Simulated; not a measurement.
# Equilibrium shape and Gibbs–Thomson shift of a small bcc tantalum crystal from computed surface energies

Fine tantalum powder is sintered into porous capacitor anodes, and some of the surface area that makes the anode useful is lost as necks grow between particles and small particles feed large ones. Two quantities bear on that loss: the faces a particle shows at equilibrium, and the excess chemical potential of its atoms. Both follow from the surface energies of a few crystal faces.

## Wulff's rule and the chemical potential

At equilibrium the total surface energy ΣγᵢAᵢ is least for a given volume V. We neglect edge and corner energies and elastic strain, and take each γᵢ as independent of particle size. If face i lies at distance hᵢ from the centre, then

V = ⅓ Σ hᵢAᵢ and dV = Σ Aᵢ dhᵢ.

Differentiating the first expression and using the second gives Σ hᵢ dAᵢ = 2 dV. The condition for the minimum, with Lagrange multiplier λ, is

Σ γᵢ dAᵢ = λ dV = (λ/2) Σ hᵢ dAᵢ,

which is satisfied by γᵢ = λhᵢ/2. This is Wulff's rule: the distance of a face from the centre is proportional to its surface energy. The multiplier is the surface energy paid per unit of added volume, so an atom of volume Ω has its chemical potential raised by

Δμ = λΩ = 2γᵢΩ/hᵢ,

the same for every face present.

## Cutting the rhombic dodecahedron

The {110} faces alone bound a rhombic dodecahedron. With h = h₁₁₀ as the unit of length, its fourfold corners lie at √2 along ⟨100⟩ and its threefold corners at √(3/2) along ⟨111⟩. A further face appears only if its plane passes inside the corresponding corner:

r = γ₁₀₀/γ₁₁₀ < √2 for (100),

q = γ₁₁₁/γ₁₁₀ < √(3/2) for (111).

A (100) plane removes a pyramid of height t = √2 − r. It leaves a square of area 4t² and takes a triangle of area √2 t² from each of four rhombi. Each rhombus has area √2 and loses two such triangles, so

A₁₀₀ = 6 × 4t²,

A₁₁₀ = 12√2 (1 − 2t²).

These hold while the cuts stay clear of the threefold corners, that is, for t < 1/√2.

## The tantalum crystal

| quantity | symbol | value | unit | origin |
| --- | --- | --- | --- | --- |
| surface energy of (100), intercept of E(N) over unrelaxed slabs | γ_100 | 2.70 | J/m² | computed [1] |
| surface energy of (110), intercept of E(N) over unrelaxed slabs | γ_110 | 2.41 | J/m² | computed [1] |
| surface energy of (111), intercept of E(N) over unrelaxed slabs | γ_111 | 3.05 | J/m² | computed [1] |
| volume an atom | Ω | 18.13 | Å³ | from the measured lattice constant |
| distance of the (110) faces from the centre | h | 8 | nm | chosen condition |
| temperature | T | 600 | K | chosen condition |

[1] Computed: unnamed code, plane-wave DFT, PBE, built-in PAW.

Constants: e = 1.6022×10⁻¹⁹ C; k_B = 8.6173×10⁻⁵ eV/K.

Each surface energy comes from the intercept of a straight line through the energies of the four thickest slabs in its series. The faces are clean and unrelaxed.

The two ratios are

r = 2.70/2.41 = 1.120,

q = 3.05/2.41 = 1.266.

The first is below √2, so (100) faces appear. The second exceeds √(3/2) by about 3 %, so (111) faces do not. The areas, in units of h², and the share of (100) are

t = √2 − 1.120 = 0.294,

A₁₀₀ = 6 × 4 × 0.294² = 2.07,

A₁₁₀ = 12√2 × (1 − 2 × 0.294²) = 14.04,

x₁₀₀ = 100 × 2.07/(2.07 + 14.04) = 12.8 %.

The mean surface energy, weighted by area, is

γ̄ = (2.07 × 2.70 + 14.04 × 2.41)/(2.07 + 14.04) = 39.43/16.11 = 2.45 J/m².

For a particle whose (110) faces lie 8 nm from the centre,

Δμ = 2 × (2.41 J/m²) × (18.13×10⁻³⁰ m³)/(8×10⁻⁹ m) = (8.739×10⁻²⁹ J m)/(8×10⁻⁹ m).

Division by 1.6022×10⁻¹⁹ J/eV and multiplication by 1000 give Δμ = 68.2 meV. For an ideal vapour or a dilute solution, the equilibrium pressure or solubility rises by the factor

p/p∞ = exp(Δμ/k_BT) = exp[0.0682/(8.6173×10⁻⁵ × 600)] = 3.74.

This is a ratio of equilibrium values, not a rate. At 600 K, far below its melting point, tantalum hardly evaporates, and a particle would be very slow to reach its equilibrium shape.

## The ratio of two faces from bond counting

The slab ratio r can be set beside an estimate that uses geometry alone. If an atom's bonding energy goes as the square root of its coordination Z, as it does when the width of the d band sets the energy, then

γ ∝ Σₗ (1 − √(Zₗ/Z_B))/A,

where l runs over the layers that lose neighbours and A is the area of the surface cell. We count second neighbours at half weight, which is a choice, so the bulk value is Z_B = 8 + 6/2 = 11. At (110) only the top layer loses neighbours, and Z = 6 + 4/2. At (100) the top layer has Z = 4 + 5/2 and the next has Z = 8 + 5/2. The cell areas are a²/√2 for (110) and a² for (100), hence

r_bb = [1 − √(6.5/11) + 1 − √(10.5/11)]/[1 − √(8/11)] × 1/√2 = 1.22.

## Comparison

The area shares were also found numerically with all three families. Each of the 26 planes is set at a distance proportional to its γ, the region inside all of them is kept, and the areas of its bounding polygons are added.

Shares of area in the full construction (numerical Wulff construction):

| face | share (%) |
| --- | --- |
| (111) | 0 |
| (100) | 12.9 |
| (110) | 87.1 |

| quantity | this estimate | held against | unit | estimate less reference |
| --- | --- | --- | --- | --- |
| share of (100) | 12.8 | 12.9 (a) | % | −0.10 |
| mean surface energy | 2.45 | 2.45 (a) | J/m² | 0 (+0.0 %) |
| ratio of (100) to (110), broken bonds | 1.22 | 1.12 (b) | – | +0.10 (+8.9 %) |

(a) Numerical Wulff construction with all three families of faces and the same energies.

(b) Full calculation: the ratio of the slab values in the data.

The share and the mean energy agree with the numerical construction within rounding. Since both routes use the same surface energies, this confirms the geometry and says nothing about the energies themselves.

## How far the shape and the shift can be trusted

An error that multiplies all three surface energies by the same factor cancels from the shape. An error in their ratio does not: because A₁₀₀ goes as t², a change of 1 % in r changes the (100) share by about 8 % of its value. Relaxation lowers the energies of open faces by some per cent more than that of the close-packed (110). A fall of 3 % in r would raise the (100) share to about 16 %, and a similar fall in q would bring (111) to the point of appearing. The absence of (111) is therefore a result for these unrelaxed energies, not a safe prediction for real tantalum. Adsorbates, oxygen above all, can reorder the faces altogether. Faces of higher index, such as {211}, which would bevel the edges between {110} faces, were not among the three families considered.

The shift Δμ is proportional to γ. PBE tends to give surface energies of metals too low, while the neglect of relaxation acts the other way, though only slightly for the close-packed (110) face. The true shift is thus probably somewhat larger than the computed one. For particles of only a few nanometres, edge and corner atoms add a further contribution, and a support would truncate the shape.

## What the bond-counting miss says about tantalum

Bond counting puts the ratio 8.9 % above the slab value. That is enough to cut the (100) area to less than half. Relaxation cannot be the cause, since neither value includes it.

The weight given to second neighbours can account for the whole miss. In the bcc lattice they are only about 15 % farther away than the first. Each face loses two of them per surface cell, at (100) one from each of the top two layers, but the (110) cell is the smaller. More second neighbours are therefore lost per unit area at (110), and a larger weight raises its cost relative to (100). In the same formula, zero weight gives a ratio of about 1.5, while full weight gives about 1.1, below the slab value. The slab ratio thus corresponds to second neighbours that count for more than half a first neighbour.

This reading is argued, not shown. The directional character of tantalum's d bonds, which a count of neighbours leaves out, could also contribute, and a single ratio cannot separate the two. What the count does establish is that first neighbours alone would make tantalum far too anisotropic: they would put the (100) planes beyond the fourfold corners and leave a bare dodecahedron. In this model, the small (100) faces owe their presence to second-neighbour bonding.

Wall times in the study that this comes from, which may hold more runs than are used here (SCF, PBE, Ta, cutoff 420 eV):

| atoms | k-mesh | hardware | runs | wall time |
| --- | --- | --- | --- | --- |
| 1 | 10×10×1 to 15×15×1 | 2 threads of Arm Neoverse N1, shared host | 3 | 9.7 to 15 s each |
| 2 | 12×12×1 to 15×15×1 | 2 threads of Arm Neoverse N1, shared host | 2 | 15 to 23 s each |
| 3 | 10×10×1 to 15×15×1 | 2 threads of Arm Neoverse N1, shared host | 3 | 24 to 37 s each |
| 4 | 10×10×1 to 15×15×1 | 2 threads of Arm Neoverse N1, shared host | 3 | 32 to 48 s each |
| 5 | 10×10×1 to 15×15×1 | 2 threads of Arm Neoverse N1, shared host | 3 | 45 to 64 s each |
| 6 | 10×10×1 to 15×15×1 | 2 threads of Arm Neoverse N1, shared host | 3 | 56 to 93 s each |
| 8 | 10×10×1 to 15×15×1 | 2 threads of Arm Neoverse N1, shared host | 3 | 87 s to 2.8 min each |
| 10 | 10×10×1 to 15×15×1 | 2 threads of Arm Neoverse N1, shared host | 3 | 1.7 to 4.2 min each |
| 13 | 10×10×1 to 15×15×1 | 2 threads of Arm Neoverse N1, shared host | 3 | 3.1 to 7.3 min each |
| 2 | 10×10×1 | 2 threads of Arm Neoverse N1, overloaded host | 1 | 20 s |
